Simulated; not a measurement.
# Gaps and decay in MgBr2/SnS2 stacks, part 3 of 3

Aim: gap, minibands and decay constants of MgBr2/SnS2 superlattices of several periods. The crystals are MgBr2 1T layers and SnS2 1T layers, on a common net of side 3.755 Å (-2.0 % and +2.0 % against typed lattice constants near PBE's). Layer spacings come from each crystal relaxed along the normal on that net, and the joins take the mean spacing. The stacks are then relaxed. The first steps treat the bulk crystals alone.

PBE+D3(BJ) DFT, plane waves, PAW files (the session's first sound run).

So far, gap on path (eV): step 3 (the bulk crystal and its band edges, strain -0.0196, crystal MgBr2 1T layers) 4.55; step 5 (the bulk crystal and its band edges, strain 0.0204, crystal SnS2 1T layers) 0.958; step 7 (band edges of the superlattice, atomic layers of each crystal 3×6) 1.33; step 10 (band edges of the superlattice, atomic layers of each crystal 12×12) 1.17.

## 11. Minibands and complex bands along the stacking, atomic layers of each crystal 12×12 (continued)

Lower lead, k parallel (-0.4479, 0); values up to 0.375 1/Å, a degenerate pair printed once or twice; energies at which all values exceed this have no row. The Im kz of the slowest decaying states by energy, zero at the highest filled level on the SCF mesh:

```
energy (eV)  decay 1 (Å⁻¹)  decay 2 (Å⁻¹)  decay 3 (Å⁻¹)
      -1.50          0.105          0.172          0.193
      -1.38          0.136          0.163          0.188
      -1.20          0.196          0.196          0.223
      -1.08          0.188          0.194          0.257
      -0.90          0.182          0.183          0.223
      -0.78          0.154          0.224          0.233
      -0.66          0.151          0.253          0.266
      -0.48          0.239          0.265          0.279
      -0.36          0.264          0.291          0.368
      -0.24          0.281          0.300              -
      -0.06          0.301          0.310              -
       0.00          0.306          0.312              -
       0.06          0.310          0.314              -
       0.24          0.316          0.322              -
       0.36          0.316          0.326              -
       0.48          0.314          0.329              -
       0.66          0.308          0.331              -
       0.78          0.300          0.330              -
       0.90          0.288          0.327              -
       1.08          0.254          0.318              -
       1.20          0.198          0.306              -
       1.38          0.211          0.255              -
       1.50          0.255          0.288              -
       1.62          0.288          0.311              -
       1.80          0.310          0.330              -
       1.92          0.319          0.338              -
       2.04          0.326          0.344              -
       2.22          0.333          0.350              -
       2.34          0.336          0.353              -
       2.52          0.339          0.354              -
       2.64          0.340          0.354              -
```

At +0.60 eV, the grid energy nearest the filling level (the middle of the gap on the SCF mesh), the slowest state at the listed wavevectors decays with κ = 0.190 Å⁻¹, its amplitude falling by e over 5.3 Å.

## 12. Relaxing the interfaces, stack MgBr2 9 / SnS2 3, atomic layers of each crystal 9×3

This step: PBE+D3(BJ) DFT, plane waves, PAW files.

System of this step: MgBr2 (9) / SnS2 (3). The cell holds 12 atoms: 6 Br, 3 Mg, 2 S and 1 Sn. Its edges and angles: a = 3.755 Å, b = 3.755 Å, c = 24.695 Å, α = 90.0°, β = 90.0°, γ = 120.0°. Regions: 0: MgBr2, 9 atoms (6 Br and 3 Mg); 1: SnS2, 3 atoms (2 S and 1 Sn). The structure's axis is c.

Contents of input.yaml:

```yaml
crystal:
  lattice:
    - [3.755, 0.0, 0.0]
    - [-1.8775, 3.2519253912, 0.0]
    - [0.0, 0.0, 24.6954261438]
  atoms:
    - { symbol: Br, position: [0.3333333333, 0.6666666667, 0.0] }
    - { symbol: Mg, position: [0.0, 0.0, 0.0621387267] }
    - { symbol: Br, position: [0.6666666667, 0.3333333333, 0.1242774535] }
    - { symbol: Br, position: [0.3333333333, 0.6666666667, 0.2567536668] }
    - { symbol: Mg, position: [0.0, 0.0, 0.3188923935] }
    - { symbol: Br, position: [0.6666666667, 0.3333333333, 0.3810311203] }
    - { symbol: Br, position: [0.3333333333, 0.6666666667, 0.5135073336] }
    - { symbol: Mg, position: [0.0, 0.0, 0.5756460603] }
    - { symbol: Br, position: [0.6666666667, 0.3333333333, 0.6377847871] }
    - { symbol: S, position: [0.3333333333, 0.6666666667, 0.7602705785] }
    - { symbol: Sn, position: [0.0, 0.0, 0.8188923935] }
    - { symbol: S, position: [0.6666666667, 0.3333333333, 0.8775142085] }
kpoints:
  mp_grid: { grid: [8, 8, 2] }
scf:
  occupations: { method: fixed }
  max_iter: 120
hamiltonian:
  xc: pbe
  dispersion: d3bj
output:
  eigenvalues: false
  forces: true
relax:
  f_tol: 0.02
  max_steps: 40
```

The run is started by

```console
$ dft run input.yaml --threads 4 --pin off --max-ram 10240MiB --backend cpu --events-out ev --progress --plain --runs-dir out
```

It took 9.9 s on 4 threads of Intel Xeon Platinum 8488C (Sapphire Rapids), shared host; peak memory 0.97 GiB.

Relaxation path:

```
step  energy less that of the first step (eV)  largest force component (eV/Å)
   1                                   0.0000                          0.0362
   2                                   0.0016                          0.0606
   3                                  -0.0012                          0.0032
```

Relaxation step 2 was tried and not accepted.

Forces are held to the 12 operations that the run works with; a distortion that breaks them can't arise in this run.

The atoms that moved most (Å):

```
atom     dx     dy      dz  length
 Br9  0.000  0.000  -0.043   0.043
 Br1  0.000  0.000   0.043   0.043
 Mg2  0.000  0.000   0.039   0.039
 Mg8  0.000  0.000  -0.039   0.039
 Br7  0.000  0.000  -0.037   0.037
 Br3  0.000  0.000   0.037   0.037
```

The largest force component on a free atom ends at 0.0032 eV/Å.

## 13. Band edges of the superlattice, atomic layers of each crystal 9×3

This step: PBE DFT, plane waves, PAW files.

Contents of input.yaml:

```yaml
crystal:
  lattice:
    - [3.755, 0.0, 0.0]
    - [-1.8775, 3.2519253912, 0.0]
    - [0.0, 0.0, 24.6954261438]
  atoms:
    - { symbol: Br, position: [0.3333333333, 0.6666666667, 0.0017226214] }
    - { symbol: Mg, position: [0.0, 0.0, 0.0637087841] }
    - { symbol: Br, position: [0.6666666667, 0.3333333333, 0.1257658003] }
    - { symbol: Br, position: [0.3333333333, 0.6666666667, 0.2568452146] }
    - { symbol: Mg, position: [0.0, 0.0, 0.3188923935] }
    - { symbol: Br, position: [0.6666666667, 0.3333333333, 0.3809395725] }
    - { symbol: Br, position: [0.3333333333, 0.6666666667, 0.5120189867] }
    - { symbol: Mg, position: [0.0, 0.0, 0.5740760029] }
    - { symbol: Br, position: [0.6666666667, 0.3333333333, 0.6360621656] }
    - { symbol: S, position: [0.3333333333, 0.6666666667, 0.7602857387] }
    - { symbol: Sn, position: [0.0, 0.0, 0.8188923935] }
    - { symbol: S, position: [0.6666666667, 0.3333333333, 0.8774990483] }
kpoints:
  mp_grid: { grid: [8, 8, 2] }
  band_path: { path: [VBM, CBM], npoints: 24 }
scf:
  occupations: { method: fixed }
  max_iter: 120
hamiltonian:
  xc: pbe
output:
  eigenvalues: true
  write_potential: true
  write_density: true
  volumetric_format: npy
```

Run time: 35 s. Hardware: 4 threads; peak memory 0.92 GiB.

The electronic bands at the labelled points (eV, zero at the Fermi level (highest filled level under fixed occupations); v1 is the highest filled band, c1 the lowest empty one):

```
  point     v4     v3     v2     v1    c1    c2    c3    c4
    VBM  -0.80  -0.70  -0.38   0.01  2.80  5.37  5.97  6.06
halfway  -0.92  -0.83  -0.30  -0.11  2.16  5.10  5.44  5.56
    CBM  -0.93  -0.84  -0.28  -0.18  1.70  4.68  5.05  5.08
```

The searched edges give 1.69 eV, against 1.70 eV on the mesh.

## 14. Minibands and complex bands along the stacking, atomic layers of each crystal 9×3

This step: PBE DFT, plane waves, PAW files; complex bands by layer matching along the plane's normal.

Changes to input.yaml since step 13:

```diff
@@ -20,3 +20,2 @@
   mp_grid: { grid: [8, 8, 2] }
-  band_path: { path: [VBM, CBM], npoints: 24 }
 scf:
@@ -28,4 +27,6 @@
   eigenvalues: true
-  write_potential: true
-  write_density: true
-  volumetric_format: npy
+  transmission:
+    leads: [[0, 0]]
+    kpoints: [[0.0, 0.0], [-0.5, 0.0]]
+    e_range: [-1.5, 3.19]
+    de: 0.07
```

It took 18 s on 4 threads; peak memory 0.93 GiB.

At +0.88 eV, the grid energy nearest the filling level (the middle of the gap on the SCF mesh), the slowest state at the listed wavevectors decays with κ = 0.222 Å⁻¹, its amplitude falling by e over 4.5 Å.

## 15. What came out

| Item | Value |
| --- | --- |
| gap, 3+6 layers | 1.33 eV |
| gap, 12+12 layers | 1.17 eV |
| gap, 9+3 layers | 1.69 eV |
| least decay at +0.66 eV, listed points, 3+6 layers | 0.158 Å⁻¹ |
| least decay at +0.60 eV, listed points, 12+12 layers | 0.190 Å⁻¹ |
| least decay at +0.88 eV, listed points, 9+3 layers | 0.222 Å⁻¹ |

**Reading.** The gap is smallest for 12+12 layers and largest for 9+3, a spread of 0.52 eV (1.17 to 1.69 eV). Both layers differ between these two. A semilocal functional narrows gaps.

[Logs are printed without paths, hosts, clocks, repeated set-up lines and the standing remarks that a program may print on its own settings, such as how far it seeks lower states.]

[Hosts, paths, dates, database ids (printed as entryN), source tags and the programs' standing remarks are cut or masked in the printed files.]
